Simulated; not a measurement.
# Generalised stacking fault on (110) of a LiCl-LiBr solid solution (56 atoms): cheaper and dearer calculations compared

Aim: see how far forces, energy, pressure and gap of generalised stacking fault on (110) of a LiCl-LiBr solid solution (56 atoms) move when the settings change, and what each change costs. A setting counts as converged where the r.m.s. difference of forces stays under 1 % of the r.m.s. force.

Main program and level: unnamed code; Kohn-Sham DFT, PBE, PAW (set soft_2), plane waves.

**1. The structure**

The cell holds 56 atoms: 28 Li, 10 Br and 18 Cl. Cell: a = 7.448 Å, b = 5.266 Å, c = 26.283 Å, α = 90.0°, β = 88.0°, γ = 90.0°. It derives from LiCl and LiBr. Rock-salt LiCl lattice (a = 5.2663 Å, the value set for the mixture), cell with z along [110], 2 x 1 x 7 periods; the third cell vector is tilted by 0.250 of 1/2[1-10] and lengthened by 0.2 Å, so the cell holds one fault; displaced by a Gaussian of 0.01 Å; 10 of 28 Cl sites given to Br at random (lattice constant by Vegard's rule between LiCl and LiBr).

Limits known from the start: The cell is under 6 Å thick along one periodic direction, so every atom has periodic images of itself close by, which move with it. The host structure and its lattice constant were typed by rule, without a check against the phase diagram.

**2. Plane-wave single point**

The first run fixes the reference, at a cutoff of 420 eV.

The input, input.yaml:

```yaml
crystal:
  lattice:
    - [7.44767, 0.0, 0.0]
    - [0.0, 5.2663, 0.0]
    - [0.93096, 0.0, 26.26686]
  atoms:
    - { symbol: Li, position: [0.87779, 0.00218, 0.992] }
    - { symbol: Br, position: [0.741, 0.0014, 0.07085] }
    - { symbol: Li, position: [0.98268, 0.99891, 0.14148] }
    - { symbol: Cl, position: [0.7223, 0.00223, 0.21221] }
    - { symbol: Li, position: [0.96552, 0.00101, 0.28303] }
    - { symbol: Cl, position: [0.7049, 0.00063, 0.35393] }
    - { symbol: Li, position: [0.94548, 0.00064, 0.42515] }
    - { symbol: Cl, position: [0.68797, 0.00185, 0.49638] }
    - { symbol: Li, position: [0.93115, 0.00041, 0.56668] }
    - { symbol: Cl, position: [0.67139, 0.00094, 0.63754] }
    - { symbol: Li, position: [0.91277, 0.00077, 0.70841] }
    - { symbol: Cl, position: [0.65274, 0.99799, 0.77951] }
    - { symbol: Li, position: [0.89306, 0.9998, 0.85007] }
    - { symbol: Cl, position: [0.63476, 0.00101, 0.92026] }
    - { symbol: Li, position: [0.37769, 0.00418, 0.99257] }
    - { symbol: Br, position: [0.24207, 0.00428, 0.07067] }
    - { symbol: Li, position: [0.48118, 0.00107, 0.14098] }
    - { symbol: Cl, position: [0.22178, 0.00244, 0.2126] }
    - { symbol: Li, position: [0.4638, 0.00086, 0.28323] }
    - { symbol: Br, position: [0.20464, 0.99656, 0.35332] }
    - { symbol: Li, position: [0.44556, 0.00205, 0.42486] }
    - { symbol: Cl, position: [0.18962, 0.99816, 0.49573] }
    - { symbol: Li, position: [0.42952, 0.00032, 0.5666] }
    - { symbol: Cl, position: [0.17247, 0.00087, 0.63782] }
    - { symbol: Li, position: [0.41273, 0.99943, 0.70851] }
    - { symbol: Cl, position: [0.15265, 0.99911, 0.77891] }
    - { symbol: Li, position: [0.38956, 0.99848, 0.84995] }
    - { symbol: Cl, position: [0.1346, 0.99613, 0.92143] }
    - { symbol: Li, position: [0.24404, 0.5052, 0.07052] }
    - { symbol: Cl, position: [0.9852, 0.4995, 0.14101] }
    - { symbol: Li, position: [0.2239, 0.5011, 0.2122] }
    - { symbol: Cl, position: [0.96465, 0.50118, 0.28328] }
    - { symbol: Li, position: [0.20445, 0.49792, 0.35374] }
    - { symbol: Br, position: [0.94416, 0.49807, 0.42484] }
    - { symbol: Li, position: [0.18992, 0.49838, 0.49532] }
    - { symbol: Cl, position: [0.92884, 0.49676, 0.56652] }
    - { symbol: Li, position: [0.17358, 0.49957, 0.63784] }
    - { symbol: Cl, position: [0.91005, 0.50368, 0.70815] }
    - { symbol: Li, position: [0.15268, 0.50033, 0.77933] }
    - { symbol: Cl, position: [0.89465, 0.49983, 0.85063] }
    - { symbol: Li, position: [0.13325, 0.50126, 0.92124] }
    - { symbol: Cl, position: [0.87757, 0.50093, 0.99157] }
    - { symbol: Li, position: [0.7423, 0.50282, 0.07082] }
    - { symbol: Br, position: [0.48149, 0.50002, 0.14193] }
    - { symbol: Li, position: [0.72342, 0.49862, 0.21185] }
    - { symbol: Br, position: [0.46482, 0.50284, 0.28276] }
    - { symbol: Li, position: [0.70693, 0.49897, 0.3542] }
    - { symbol: Br, position: [0.44503, 0.50279, 0.42484] }
    - { symbol: Li, position: [0.68872, 0.49823, 0.49621] }
    - { symbol: Cl, position: [0.4279, 0.49874, 0.56729] }
    - { symbol: Li, position: [0.67028, 0.49871, 0.6377] }
    - { symbol: Br, position: [0.41127, 0.49958, 0.70849] }
    - { symbol: Li, position: [0.65244, 0.50001, 0.77954] }
    - { symbol: Br, position: [0.39148, 0.50152, 0.85002] }
    - { symbol: Li, position: [0.6338, 0.49745, 0.92088] }
    - { symbol: Br, position: [0.37512, 0.50399, 0.99235] }
kpoints:
  mp_grid: { grid: [2, 3, 1] }
hamiltonian:
  xc: pbe
scf:
  occupations: { method: fermi_dirac, width: 0.05 }
output:
  forces: true
  stress: true
  populations: true
  dos:
    method: { smearing: { sigma: 0.08 } }
    de: 0.1
    projected: { site_lists: { Br: [Br], Cl: [Cl], Li: [Li] } }
  eigenvalues: true
  write_density: true
  write_potential: true
  volumetric_format: npy
```

On the command line:

```console
> dft run input.yaml --threads 4 --pin off --max-ram 8192MiB --backend cpu --events-out ev --progress --plain --runs-dir out
```

Numbers of over 12 decimals in the logs are rounded to 6 here.

The log of the run:

```text
Engine: dft, aarch64-unknown-linux-gnu
Pseudopotentials: kind: paw
Pseudopotential: Li, paw, valence charge 3, recommended cutoff 420 eV (normal), Li.paw
Pseudopotential: Br, paw, valence charge 7, recommended cutoff 420 eV (normal), Br.paw
Pseudopotential: Cl, paw, valence charge 7, recommended cutoff 420 eV (normal), Cl.paw
Functional definition: PBE
  parameter kappa = 0.804
  parameter beta = 0.066725
  exchange = pbe_x(kappa = kappa, mu = beta*pi^2/3)
  correlation = pbe_c(beta = beta)
Crystal: 56 atoms, lattice volume = 1030.230 Å³
Basis set: ecut = 420 eV, 20215 PW (Γ), exchange–correlation on 100×72×360 points (8 copies of the dense FFT grid, shifted against one another)
Bands: 196, of which v1, the nominal top of the filled ones, is band 140 counted from 1 (139 counted from 0)
Symmetry: 1 space group operations
Space group: P1 (ITA 1), of the structure as read, at distance tolerance 1.0e-4 Å
k-points: 4 of 6 (time reversal used)
Non-local potential: Li, projectors of the file, l = 0: 3, l = 1: 2, l = 2: 1
Non-local potential: Br, projectors of the file, l = 0: 2, l = 1: 2, l = 2: 2
Non-local potential: Cl, projectors of the file, l = 0: 2, l = 1: 2, l = 2: 2
PAW form: soft (Blöchl's): semilocal exchange-correlation on the pseudo side does not see the compensation charge
PAW one-centre angular grid: Li, 110 points (default); XC on 64 Gauss nodes
PAW one-centre angular grid: Br, 110 points (default); XC on 64 Gauss nodes
PAW one-centre angular grid: Cl, 110 points (default); XC on 64 Gauss nodes
Initial density: superposition of atomic densities (neutral atoms: chi_scale 0, normalization atom), corrected by the library's trained network
Initial wavefunctions: pseudopotential atomic-orbital guess
Functional: x = pbe(κ = 0.804, μ = 0.219515), c = pbe(β = 0.066725)
SCF iter   1: F=—  HF=-53089.103247 eV  |F-HF|=—  |Δ(HF+E_count)|=         —  Δρ=3.37e-4  dr2=5.79e-3  ethr=1.77e-3  ⟨swp⟩=12.0  Hψ=4767  notcnv=0  defer=56
preconditioner: auto → Resta (q_TF=auto, 2.196 Å⁻¹)  ε∞=2.9  [insulator: Δε(μ)=5.384 eV  Ē_g=12.465 eV  σ=0.050 eV  W_gap=1.00  n_scr=182 (ndim 8)  ℏωp=17.3 eV  f_vac=0.000  D(μ)=0.00/eV (n_scr^D=0)  ε∞_Penn≈2.9]
SCF iter   2: F=—  HF=-53089.099665 eV  |F-HF|=—  |Δ(HF+E_count)|=   3.58e-3  Δρ=2.28e-4  dr2=1.52e-3  ethr=2.07e-6  ⟨swp⟩=3.5  Hψ=1705  notcnv=0  defer=75
SCF iter   3: F=—  HF=-53089.099010 eV  |F-HF|=—  |Δ(HF+E_count)|=   6.55e-4  Δρ=9.24e-5  dr2=1.40e-4  ethr=5.43e-7  ⟨swp⟩=2.0  Hψ=963  notcnv=0  defer=75
SCF iter   4: F=—  HF=-53089.099012 eV  |F-HF|=—  |Δ(HF+E_count)|=   1.93e-6  Δρ=3.87e-5  dr2=2.08e-5  ethr=5.00e-8  ⟨swp⟩=2.0  Hψ=923  notcnv=0  defer=75
SCF iter   5: F=—  HF=-53089.098543 eV  |F-HF|=—  |Δ(HF+E_count)|=   4.69e-4  Δρ=1.00e-5  dr2=9.94e-7  ethr=7.41e-9  ⟨swp⟩=2.0  Hψ=1247  notcnv=0  defer=77
SCF iter   6: F=-53089.098544 eV  HF=-53089.098544 eV  |F-HF|=8.11e-9  |Δ(HF+E_count)|=   1.03e-6  Δρ=2.01e-6  dr2=4.80e-8  ethr=3.57e-11  ⟨swp⟩=21.8  Hψ=7719  notcnv=0
SCF 1 converged in 6 iterations: F = -53089.098544 eV  dr2 = 4.80e-8
  greatest PAW one-centre occupation: 1.000 electrons in one spin orbital (limit 2), on the Li atom at site 28 (counted from 0), in its partial waves of l = 0
SCF converged after 6 iterations
Free energy (F): -53089.098544 eV
Harris-Foulkes:  -53089.098544 eV  (|F-HF|=8.11e-9)
Internal energy: -53089.098544 eV  (E = F + TS)
E sigma→0 (E₀):  -53089.098544 eV
Fermi energy:    4.785260 eV
--- Per-component energies (eV) ---
  E_band       = -2895.422874
  E_kinetic    = 4867.748968
  E_local      = -9163.665104  (includes V_loc(G=0)·N_el)
  E_nonlocal   = 287.946572
  E_hartree    = 2590.442248
  E_xc         = -4897.575519
  E_vxc        = -3650.179717  (∫ρ·V_xc dr)
  E_paw        = -34923.393928  (= ΣΔE_a)
  E_vpaw       = -418.166051  (= ΣTr[D̂ρ^β])
  E_aug_tail   = 0.002064  (compensation charges beyond the density's cutoff)
  E_ewald      = -11850.603845
  E_smearing   = -0.000000  (= −TS)
  E_closure    = -0.000000  (closes the sum)
  Σ components = -53089.098544   (vs F -53089.098544, Δ=0.00e0)
--- Forces (eV/Å), atoms counted from 1 ---
  atom   1  Li     0.30615143    -0.00247734    -0.92961337
  atom   2  Br    -0.42348231    -0.00716965     0.64132193
  atom   3  Li    -0.00928363     0.00754370     0.19551282
  atom   4  Cl     0.08179430    -0.01454611     0.02020184
  atom   5  Li    -0.14656931    -0.00044922    -0.14311361
  atom   6  Cl     0.02480137     0.00775355    -0.00867982
  atom   7  Li    -0.11911546    -0.01884262     0.11198800
  atom   8  Cl    -0.00401312    -0.02836343     0.02861978
  atom   9  Li    -0.01299896     0.00018443     0.01416448
  atom  10  Cl     0.02696437    -0.01293898    -0.02161486
  atom  11  Li    -0.01288664    -0.00487066    -0.01129709
  atom  12  Cl     0.05850595     0.03283444    -0.00503124
  atom  13  Li    -0.00802061    -0.00191246     0.00632252
  atom  14  Cl     0.04559232     0.01019922     0.12314264
[...]
atom  55  Li     0.26243403     0.00737277     0.05990542
  atom  56  Br     0.61393821    -0.03166813    -0.94776570
  max |Σ_I F_I| component: 1.48e-4 eV/Å
--- Stress (GPa, compression-positive) ---
        0.752068      -0.003180      -0.478152
       -0.003180       0.536184       0.000787
       -0.478152       0.000787       1.024253
  P = ⅓ Tr σ = 0.7708 GPa (7.708 kbar)
--- Band table (eV) ---
  k-point 0: bands = ["-42.1213", "-42.1130", "-42.1047", "-42.1021", [... 180 levels ...], "10.9820", "11.2164", "11.2304", "11.2529", "11.2626", "11.3008", "11.3553", "11.3960", "11.4134", "11.4384", "11.5093", "11.5257"]
[...]
--- Löwdin populations: 56 sites ---
  site symbol       q [e]
     0     Li      2.3261
     1     Br      7.5552
     2     Li      2.3400
[...]
55     Br      7.5555
  spilling = 0.006212 (of n_electrons = 280.000000)
```

Run time: 48 s. Hardware: 4 threads of Arm Neoverse V2, shared host; peak memory 3 GiB.

The column dr2 measures how far the density is from self-consistency, as an energy; F and HF (Harris–Foulkes) agree once it is small.

Read from the output:

```yaml
free_energy: -53089.0985 eV
free_energy_per_atom: -948.0196 eV/atom
scf_cycles: 6
pressure: 0.7708 GPa
r_m_s_force_component: 0.2111 eV/Å
longest_force: 1.13 eV/Å
fermi_energy: 4.785 eV
spacing_of_highest_filled_and_lowest_empty_level: 5.452 eV
spilling_of_the_projection: 0.006212
```

The r.m.s. force component of 0.21 eV/Å and the pressure of 0.77 GPa set the scale for the differences below.

**3. Functional revPBE**

This functional strengthens the gradient correction of exchange, which tends to weaken binding against PBE.

This step: Kohn-Sham DFT, revPBE, PAW (set soft_2), plane waves.

input.yaml, the sections that differ from step 2:

```yaml
hamiltonian:
  xc: revpbe
output:
  forces: true
  stress: true
  populations: intrinsic
  dos:
    method: { smearing: { sigma: 0.08 } }
    de: 0.1
    projected: { site_lists: { Br: [Br], Cl: [Cl], Li: [Li] } }
  eigenvalues: true
# crystal, kpoints, scf: as in step 2
```

The log of the run:

```text
[...]
Crystal: 56 atoms, lattice volume = 1030.230 Å³
Basis set: ecut = 420 eV, 20215 PW (Γ), exchange–correlation on 100×72×360 points (8 copies of the dense FFT grid, shifted against one another)
Bands: 196, of which v1, the nominal top of the filled ones, is band 140 counted from 1 (139 counted from 0)
Symmetry: 1 space group operations
[...]
k-points: 4 of 6 (time reversal used)
[...]
SCF iter   1: F=—  HF=-53196.906819 eV  |F-HF|=—  |Δ(HF+E_count)|=         —  Δρ=2.08e-3  dr2=5.13e-2  ethr=1.77e-3  ⟨swp⟩=12.8  Hψ=4956  notcnv=0  defer=48
[...]
SCF iter   6: F=—  HF=-53196.889643 eV  |F-HF|=—  |Δ(HF+E_count)|=   6.10e-6  Δρ=3.77e-6  dr2=2.31e-7  ethr=8.93e-10  ⟨swp⟩=2.0  Hψ=1192  notcnv=0  defer=101
SCF iter   7: F=-53196.889644 eV  HF=-53196.889644 eV  |F-HF|=2.44e-8  |Δ(HF+E_count)|=   1.68e-7  Δρ=1.25e-6  dr2=2.36e-8  ethr=3.57e-11  ⟨swp⟩=19.0  Hψ=5111  notcnv=0
SCF 1 converged in 7 iterations: F = -53196.889644 eV  dr2 = 2.36e-8
[...]
SCF converged after 7 iterations
Free energy (F): -53196.889644 eV
[...]
Internal energy: -53196.889644 eV  (E = F + TS)
E sigma→0 (E₀):  -53196.889644 eV
Fermi energy:    4.969819 eV
[...]
Σ components = -53196.889644   (vs F -53196.889644, Δ=0.00e0)
--- Forces (eV/Å), atoms counted from 1 ---
  atom   1  Li     0.32231531    -0.00284331    -0.94856751
  atom   2  Br    -0.44562312    -0.00704815     0.64772143
  atom   3  Li    -0.00977423     0.00757995     0.20018531
  atom   4  Cl     0.08551960    -0.01657814     0.02118786
[...]
atom  56  Br     0.64099879    -0.03280473    -0.96278793
  max |Σ_I F_I| component: 2.22e-4 eV/Å
--- Stress (GPa, compression-positive) ---
        2.299602      -0.003162      -0.500832
       -0.003162       2.107285       0.000749
       -0.500832       0.000749       2.608263
  P = ⅓ Tr σ = 2.3384 GPa (23.384 kbar)
--- Band table (eV) ---
[...]
--- intrinsic populations: 56 sites ---
  site symbol       q [e]
     0     Li      2.3205
     1     Br      7.6258
     2     Li      2.3348
[...]
55     Br      7.6279
  spilling = 0.000000 (of n_electrons = 280.000000)
```

It took 45 s on 4 threads; peak memory 2.9 GiB; 2.4 min of CPU time.

Forces differ from the reference by 6.1 meV/Å r.m.s., 2.9 % of their size; the pressure by +1.6 GPa and the gap by +0.20 eV.

**4. Support functions high**

With localised support functions most steps grow linearly with size, though the diagonalisation grows faster unless the density matrix is cut; this run measures error and cost at this size. The level high gives here a grid of 48×30×144 points and a radius of 4.75 Å.

This step: Kohn-Sham DFT, PBE, PAW (set soft_2), localised support functions (high).

input.yaml, the sections that differ from step 3:

```yaml
hamiltonian:
  xc: pbe
scf:
  occupations: { method: fermi_dirac, width: 0.05 }
  eigensolver: { kind: { support_functions: { accuracy: high } } }
  mixing: { beta: 0.2 }
  max_iter: 150
output:
  forces: true
  stress: true
# crystal, kpoints: as in step 3
```

The log of the run:

```text
Warning: scf.eigensolver.kind.support_functions: disabling space-group detection — the functions' gradient is summed over unrotated k-points, so no spatial operation reduces the k-mesh or symmetrises the density; time reversal is kept, so that k and −k are solved as one point where they differ and the mesh holds both, and exact exchange and, on two spinor components, a DFT+U term hold to it where the run has them: [...]
settings of this run that can trade accuracy for cost: scf.eigensolver.kind.support_functions [...]
[...]
Crystal: 56 atoms, lattice volume = 1030.230 Å³
Basis set: ecut = 420 eV, 20215 PW (Γ), exchange–correlation on 120×80×384 points (8 copies of the dense FFT grid, shifted against one another)
Bands: 168, of which v1, the nominal top of the filled ones, is band 140 counted from 1 (139 counted from 0)
Symmetry: 1 space group operations
k-points: 4 of 6 (time reversal used)
[...]
Eigensolver: Support functions (high, 48×30×144 points, laid for a spacing of at most 0.186952 Å, radius 4.748872 Å, 2 species' potentials softened for the grid, 3 wholly corrected for its errors in the mean over positions, 3 with the egg-box correction, energy correction by stochastic trace)
[...]
SCF iter   1: F=—  HF=-53086.723444 eV  |F-HF|=—  |Δ(HF+E_count)|=         —  Δρ=2.53e-2  dr2=6.52e0  ethr=1.00e-1
[...]
SCF iter  17: F=—  HF=-53089.114169 eV  |F-HF|=—  |Δ(HF+E_count)|=   3.59e-5  Δρ=3.10e-6  dr2=1.30e-7  ethr=7.89e-11  κ⁻¹=4.6e-5(r=7)
SCF iter  18: F=-53089.114201 eV  HF=-53089.114201 eV  |F-HF|=2.07e-8  |Δ(HF+E_count)|=   3.19e-5  Δρ=1.88e-6  dr2=7.12e-8  ethr=4.65e-11
SCF 1 converged in 18 iterations: F = -53089.115037 eV  dr2 = 7.12e-8
[...]
SCF converged after 18 iterations
Stability not checked: this state was not tested for a lower state beside it, because the mixer in use, unlike msr1, does not test its closes by its own steps (another_mixer; see scf.mixing.algorithm and scf.lower_state_search)
Free energy (F): -53089.115037 eV
[...]
Internal energy: -53089.115037 eV  (E = F + TS)
E sigma→0 (E₀):  -53089.115037 eV
Fermi energy:    4.784946 eV
[...]
Σ components = -53089.115037   (vs F -53089.115037, Δ=0.00e0)
--- Forces (eV/Å), atoms counted from 1 ---
  atom   1  Li     0.30616619    -0.00252374    -0.92976560
  atom   2  Br    -0.42355781    -0.00716321     0.64137490
  atom   3  Li    -0.00928123     0.00756445     0.19553392
  atom   4  Cl     0.08173192    -0.01454087     0.02016039
[...]
atom  56  Br     0.61388325    -0.03167086    -0.94779921
  max |Σ_I F_I| component: 1.48e-4 eV/Å
--- Stress (GPa, compression-positive) ---
        0.749646      -0.003166      -0.477884
       -0.003166       0.533543       0.000784
       -0.477884       0.000784       1.021785
  P = ⅓ Tr σ = 0.7683 GPa (7.683 kbar)
--- Band table (eV) ---
[...]
guard bands above this table: 24 of the run's 168 bands (output.publish_guard_bands: true publishes all)
[...]
```

Elapsed: 3.7 min, on 4 threads; peak memory 3.3 GiB; 15 min of CPU time.

The program notes that the band table was not solved further than the SCF left it and it switched symmetry off.

Keys that differ from the reference: support_functions.accuracy = "high", scf.max_iter = 150 and scf.mixing.beta = 0.2.

Forces differ from the reference by 0.041 meV/Å r.m.s., 0.019 % of their size, well within a tolerance of 1 %; the energy by -0.29 meV/atom. It took 3.7 min and 18 cycles; the reference's time can't be set against it, since the two runs asked for unlike analyses.

(Part 1 of 3 ends here.)

[Logs are printed without paths, hosts, clocks, repeated set-up lines and the standing remarks that a program may print on its own settings, such as how far it seeks lower states.]

[Hosts, paths, dates, database ids (printed as entryN), source tags and the programs' standing remarks are cut or masked in the printed files.]
